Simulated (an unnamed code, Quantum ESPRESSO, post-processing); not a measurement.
# Screening and band shifts of Cl-SiSi-Cl chair, 1 layer, part 5 of 6

Aim: how Cl-SiSi-Cl chair, 1 layer screens a field along its normal, and what the field does to its bands.

Quantum ESPRESSO 7.5; plane-wave DFT, PBEsol, GBRV ultrasoft pseudopotentials; geometry and cross-check by the unnamed code with PAW datasets.

So far. Step 13 (Band structure: field 0.4 V/Å): Upper empty bands that drop with the field can be states of the vacuum, held by the sawtooth; they depend on the cell's width. Step 13 (Band structure: field 0.4 V/Å): Along this path the valence top lies at Γ and the conduction bottom at Γ.

### 14. Valence density

plot_num = 0 writes the valence density.

f0.rho.in reads:

```
&inputpp
  prefix = 'f0'
  outdir = './out'
  filplot = 'f0.rho.dat'
  plot_num = 0
/
```

Command:

```sh
OMP_NUM_THREADS=1 mpirun -n 4 pp.x -in f0.rho.in > f0.rho.out
```

Numbers of over 12 decimals in the logs are rounded to 6 here.

What it wrote:

```text
[banner, memory and clock lines left out]
Program POST-PROC v.7.5 starts

          URL

     ./out/f0.save/

     IMPORTANT: XC functional enforced from input :
     Exchange-correlation= PBESOL
                           (   1   4  10   8   0   0   0)
     Any further DFT definition will be discarded
     Please, verify this is what you really want

     negative rho (up, down):  2.880E-02 0.000E+00

     Adding external electric field

     Computed dipole along edir(3) :
        Dipole               -0.0000 Ry au,         -0.0001 Debye
        Dipole field         -0.0000 Ry au,

        Potential amp.        0.0000 Ry
        Total length         39.9110 bohr

     Calling punch_plot, plot_num =   0
     Writing data to file  f0.rho.dat
     Message from routine chdens:
     namelist plot not found or invalid, exiting
```

This step gave:

* electrons by integration: 22.00 e

The valence density, planar mean oscillates, so the rows of the table below give means over windows of 1 Å about each position, cut where the curve ends. Its maxima inside the range that stand out by 2 % of the span (Å: e/Å³): 8.4: 0.350, 11.0: 0.293, 13.6: 0.350. Its minima: 9.7: 0.130, 12.3: 0.130.

Mean over planes. The valence density, planar mean by z; means over each step:

| z (Å) | valence density, planar mean (e/Å³) |
| --- | --- |
| 5 | 1.2e-5 |
| 6 | 4.1e-4 |
| 7 | 0.0155 |
| 8 | 0.228 |
| 9 | 0.282 |
| 10 | 0.153 |
| 11 | 0.277 |
| 12 | 0.153 |
| 13 | 0.282 |
| 14 | 0.228 |
| 15 | 0.0155 |
| 16 | 4.1e-4 |
| 17 | 1.2e-5 |

Valence density in the ca plane at fractional y = 0.333, with atoms of Cl and Si within 0.2 Å of it. It is the smooth field of the valence electrons, not physical close to the nuclei.

Ten steps, logarithmic in the rise over the least value, from '0' (0.0 e/Å³) to '9' (1.7 e/Å³), each cell a mean:
```
00000000000000013567765556665433333210000000
00000000000000024799987666665322221100000000
00000000000000125897998758665321111000000000
00000000000000125896898759665321111000000000
00000000000000024799997665665322221100000000
00000000000000013567765566665433333210000000
00000000000000001344443445665434454321000000
00000000000000000122222345555445565421000000
00000000000000000112222245555445565421000000
00000000000000001234433345655434554321000000
```
Columns run along c (16.0 Å, from fractional 0.07 to 0.80 of the cell), rows up along a (3.9 Å). Atoms in or near the plane, at fractional coordinates: Cl at (0.39, 0.67), Si at (0.48, 0.67).

The density integrates to 22.000 electrons, as the 22 of the input ask.

### 15. Density by pp.x

f2.rho.in reads:

```
&inputpp
  prefix = 'f2'
  outdir = './out'
  filplot = 'f2.rho.dat'
  plot_num = 0
/
```

Command:

```sh
OMP_NUM_THREADS=1 mpirun -n 4 pp.x -in f2.rho.in > f2.rho.out
```

### 16. Charge moved by a field of 0.2 V/Å

This step gave:

```
largest charge moved across a plane : 0.001176 e/Å²
dipole step                         : -1.123 eV
```

The planar mean oscillates, so the rows of the table below give means over windows of 1 Å about each position, cut where the curve ends. Its maxima inside the range that stand out by 2 % of the span (Å: e/Å³): 7.8: 7.9e-4, 10.5: 6.2e-4, 12.4: 2.5e-4. Its minima: 9.5: -2.5e-4, 11.5: -6.2e-4, 14.2: -7.9e-4.

The planar mean by z; means over each step:

z (Å), planar mean (e/Å³) and a bar from the least value:
```
        3    0.00000 ###############
        4    0.00000 ###############
        5    0.00000 ###############
        6    0.00003 ################
        7    0.00029 ######################
        8    0.00059 ##############################
        9   -0.00005 ##############
       10    0.00011 ##################
       11    0.00000 ###############
       12   -0.00010 ############
       13    0.00005 ################
       14   -0.00060 
       15   -0.00029 ########
       16   -0.00003 ##############
       17    0.00000 ###############
       18    0.00000 ###############
       19    0.00000 ###############
```

The running integral, electrons below z oscillates, so the rows of the table below give means over windows of 1 Å about each position, cut where the curve ends. Its maxima inside the range that stand out by 2 % of the span (Å: e/Å²): 8.6: 9.3e-4, 10.9: 0.00118, 13.3: 9.3e-4. Its minima: 9.9: 7.8e-4, 11.9: 7.8e-4.

Running integral, electrons below z against z; means over each step:

| z (Å) | running integral, electrons below z (e/Å²) |
| --- | --- |
| 4 | 5.7e-8 |
| 5 | 8.6e-7 |
| 6 | 1.3e-5 |
| 7 | 1.5e-4 |
| 8 | 7.0e-4 |
| 9 | 9.1e-4 |
| 10 | 8.4e-4 |
| 11 | 0.00110 |
| 12 | 8.3e-4 |
| 13 | 9.2e-4 |
| 14 | 6.2e-4 |
| 15 | 1.1e-4 |
| 16 | 8.4e-6 |
| 17 | 4.9e-7 |
| 18 | 2.8e-8 |

### 17. Polarisability from the dipole between 0 and 0.1 V/A

Read from the output:

- change of slope in the vacuum: 0.10000 eV/Å
- polarisability a cell: 6.023 Å³
- sheet polarisability 4πα/A: 5.621 Å

Table of change of the potential energy, second field less first by z:

| z (Å) | change of the potential energy, second field less first (eV) |
| --- | --- |
| 0 | -0.409 |
| 1 | -0.719 |
| 2 | -0.619 |
| 3 | -0.519 |
| 4 | -0.419 |
| 5 | -0.319 |
| 6 | -0.219 |
| 7 | -0.122 |
| 8 | -0.0541 |
| 9 | -0.0338 |
| 10 | -0.0116 |
| 11 | 0 |
| 12 | 0.0117 |
| 13 | 0.0338 |
| 14 | 0.0543 |
| 15 | 0.123 |
| 16 | 0.220 |
| 17 | 0.319 |
| 18 | 0.419 |
| 19 | 0.519 |
| 20 | 0.619 |
| 21 | 0.719 |

### 18. Dipole against field

Dipole along the normal, dipole moment against applied field:

| applied field (V/Å) | dipole along the normal, dipole moment (e·Å) |
| --- | --- |
| 0.000 | -2.1e-5 |
| 0.100 | 0.0418 |
| 0.200 | 0.0836 |
| 0.400 | 0.167 |

### 19. The same in the unnamed code: field 0.1 V/Å

As a check, the same structure is run in the unnamed code.

Level of this step: plane-wave DFT, PBE, unnamed-code PAW (unnamed code).

input.yaml reads:

```yaml
crystal:
  lattice:
    - [3.9431977714, 0.0, 0.0]
    - [-1.9715988857, 3.4149094422, 0.0]
    - [0.0, 0.0, 22.0]
  atoms:
    - { symbol: Cl, position: [0.6666666667, 0.3333333333, 0.3890134546] }
    - { symbol: Si, position: [0.6666666667, 0.3333333333, 0.4835686089] }
    - { symbol: Si, position: [0.3333333333, 0.6666666667, 0.516431393] }
    - { symbol: Cl, position: [0.3333333333, 0.6666666667, 0.6109865436] }
kpoints:
  mp_grid: { grid: [12, 12, 1] }
hamiltonian:
  xc: pbe
scf:
  occupations: { method: fermi_dirac, width: 0.054 }
  convergence: { dr2_threshold: 1.0e-09 }
efield:
  axis: 3
  dipole_correction: true
  ramp_position: 0.97
  ramp_width: 0.04
  amplitude: 0.1
output:
  write_potential: true
  write_density: true
  volumetric_format: npy
```

Command:

```sh
dft run input.yaml --threads 4 --pin off --max-ram 8192MiB --backend cpu --events-out ev --progress --plain --runs-dir out
```

What it wrote:

```text
[...]
Crystal: 4 atoms, lattice volume = 296.245 Å³
Basis set: ecut = 420 eV, 5869 PW (Γ)
Bands: 15, of which v1, the nominal top of the filled ones, is band 11 counted from 1 (10 counted from 0)
Symmetry: 6 space group operations
k-points: 19 of 144 (time reversal used)
[...]
SCF iter   1: F=—  HF=-3433.589397 eV  |F-HF|=—  |Δ(HF+E_count)|=         —  Δρ=2.19e-2  dr2=1.27e0  ethr=3.10e-3  p=0.048 e·Å  D=2.90e-2 V/Å  ΔV_dip=-0.64 eV  dr2_dipole=2.29e-4  V_vac-E_F(+/−)=6.62/5.25 eV  ⟨swp⟩=8.6  Hψ=2287  notcnv=0
[...]
SCF iter  11: F=-3433.319768 eV  HF=-3433.319768 eV  |F-HF|=1.93e-10  |Δ(HF+E_count)|=   3.21e-9  Δρ=2.41e-7  dr2=1.19e-10  ethr=4.55e-12  p=0.042 e·Å  D=2.55e-2 V/Å  ΔV_dip=-0.56 eV  dr2_dipole=5.44e-13  V_vac-E_F(+/−)=5.89/4.43 eV  ⟨swp⟩=5.2  Hψ=1082  notcnv=0
SCF 1 converged in 11 iterations: F = -3433.319768 eV  dr2 = 1.19e-10
[...]
WARN: The output density's exchange-correlation potential varies sharply where the density is thin. Do not read a vacuum level from v_tot or v_xc, or from such a field of the output density. On a cell that repeats whose density bears no net charge and no dipole along the vacuum's axis use v_es (v_loc + v_h of the components); under efield.dipole_correction with no amplitude use v_es + v_field, which holds any externa [...]
SCF converged after 11 iterations
Free energy (F): -3433.319768 eV
[...]
Internal energy: -3433.319768 eV  (E = F + TS)
E sigma→0 (E₀):  -3433.319768 eV
Entropy (-TS):   -0.000000 eV (-0.000 meV/atom)
Fermi energy:    -2.134739 eV
Dipole field:    D = 0.025481 V/Å  (p = 0.041716 e·Å, saw-weighted, corrected)
Work function:   not extracted (applied field tilts the vacuum); planar V_es + V_field profile in the machine report
[...]
--- Band table (eV; the first three rows and the last of 19) ---
  k-point 0: bands = [... 7 lower, -5.1916, -5.1916, -2.8006, -2.8006, -1.5261, 0.3615, 0.7011, 0.7011]
  k-point 1: bands = [... 7 lower, -5.2626, -5.2067, -3.2828, -2.9023, -1.2064, 0.4435, 0.8474, 0.9641]
  k-point 2: bands = [... 7 lower, -5.4418, -5.2505, -4.0406, -3.1285, -0.8519, 0.2122, 1.6502, 1.7416]
  k-point 18: bands = [... 7 lower, -6.0601, -5.4992, -5.4504, -4.7102, 1.2005, 1.2169, 2.2140, 3.3907]
```

The job ended after 3.6 s (4 threads; peak memory 0.52 GiB; 10 s of CPU time).

Numbers from this step:

```
free energy             : -3433.3198 eV
Fermi energy            : -2.135 eV
gap by band count       : 1.274 eV
dipole along the normal : 0.04172 e·Å
```

At 0.1 V/Å the unnamed code's dipole is 0.0417 e Å against 0.0418 from pw.x, under another functional.

### 20. Cross-check with the unnamed code: field -0.1 V/Å

input.yaml is the input of step 19 with these lines changed:

```diff
@@ -22,3 +22,3 @@
   ramp_width: 0.04
-  amplitude: 0.1
+  amplitude: -0.1
 output:
```

What it wrote:

```text
[...]
Crystal: 4 atoms, lattice volume = 296.245 Å³
Basis set: ecut = 420 eV, 5869 PW (Γ)
Bands: 15, of which v1, the nominal top of the filled ones, is band 11 counted from 1 (10 counted from 0)
Symmetry: 6 space group operations
k-points: 19 of 144 (time reversal used)
[...]
--- Band table (eV; the first three rows and the last of 19) ---
  k-point 0: bands = [... 7 lower, -5.2244, -5.2244, -2.8333, -2.8333, -1.5589, 0.3287, 0.6683, 0.6683]
  k-point 1: bands = [... 7 lower, -5.2954, -5.2395, -3.3156, -2.9351, -1.2392, 0.4107, 0.8146, 0.9313]
  k-point 2: bands = [... 7 lower, -5.4746, -5.2833, -4.0734, -3.1613, -0.8846, 0.1794, 1.6174, 1.7088]
  k-point 18: bands = [... 7 lower, -6.0929, -5.5319, -5.4832, -4.7430, 1.1678, 1.1841, 2.1812, 3.3579]
[key lines of the parts left out:]
SCF converged after 11 iterations
Free energy (F): -3433.319768 eV
Fermi energy:    -2.167528 eV
Dipole field:    D = -0.025481 V/Å  (p = -0.041716 e·Å, saw-weighted, corrected)
```

The job ended after 2.5 s (4 threads; peak memory 0.54 GiB; 9.1 s of CPU time).

This step gave:

```
Fermi energy            : -2.168 eV
dipole along the normal : -0.04172 e·Å
```

### 21. Dipole against field, the unnamed code

Table of dipole along the normal, dipole moment by applied field:

| applied field (V/Å) | dipole along the normal, dipole moment (e·Å) |
| --- | --- |
| -0.1000 | -0.0417 |
| 0.0000 | 6.7e-5 |
| 0.1000 | 0.0417 |

(Part 5 of 6 ends here.)

[Logs are printed without paths, hosts, clocks, repeated set-up lines and the standing remarks that a program may print on its own settings, such as how far it seeks lower states.]

[Hosts, paths, dates, database ids (printed as entryN), source tags and the programs' standing remarks are cut or masked in the printed files.]

[Maps of the electrostatic potential energy from the unnamed code leave out the sawtooth potential of an applied field or a dipole correction, so their vacuum need not be flat; planar profiles and work functions include it.]
